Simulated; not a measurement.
# Calculated records

```json
{"subject": "3-layer honeycomb SiC (AA') in a perpendicular field", "lattice_ang": [[3.1275, 0.0, 0.0], [-1.5638, 2.7085, 0.0], [0.0, 0.0, 22.9252]], "atoms": [["C", 0.6667, 0.3333, 0.3926], ["Si", 0.3333, 0.6667, 0.398], ["C", 0.3333, 0.6667, 0.5], ["Si", 0.6667, 0.3333, 0.5], ["C", 0.6667, 0.3333, 0.6074], ["Si", 0.3333, 0.6667, 0.602]], "method": "plane-wave DFT, PBE-D3(BJ), built-in PAW (and 1 further level or step)", "program": "unnamed code", "settings_of_one_run": "cutoff 420 eV, 18×18×1 k-mesh, smearing width 0.02585 eV, 3 layers, stack 3-layer honeycomb SiC (AA'), PAW set soft 2", "cost": "6 runs, 5.2 min in all on 2 threads of Arm Neoverse N1, shared host (the runs of this entry)", "notes": "The program’s warnings: xc potential rough in thin density. Semilocal functionals give gaps that are too small, and excitons are not included.", "results": {"gap_without_field": "2.01 eV", "ionisation_energy_upper_face": "5.28 eV", "electron_affinity_upper_face": "3.27 eV", "equivalent_conductor_thickness_atoms_held": "7.22 Å"}}
```

[Logs are printed without paths, hosts, clocks, repeated set-up lines and the standing remarks that a program may print on its own settings, such as how far it seeks lower states.]

[Hosts, paths, dates, database ids (printed as entryN), source tags and the programs' standing remarks are cut or masked in the printed files.]

[Maps of the electrostatic potential energy from the program leave out the sawtooth potential of an applied field or a dipole correction, so their vacuum need not be flat; planar profiles and work functions include it.]
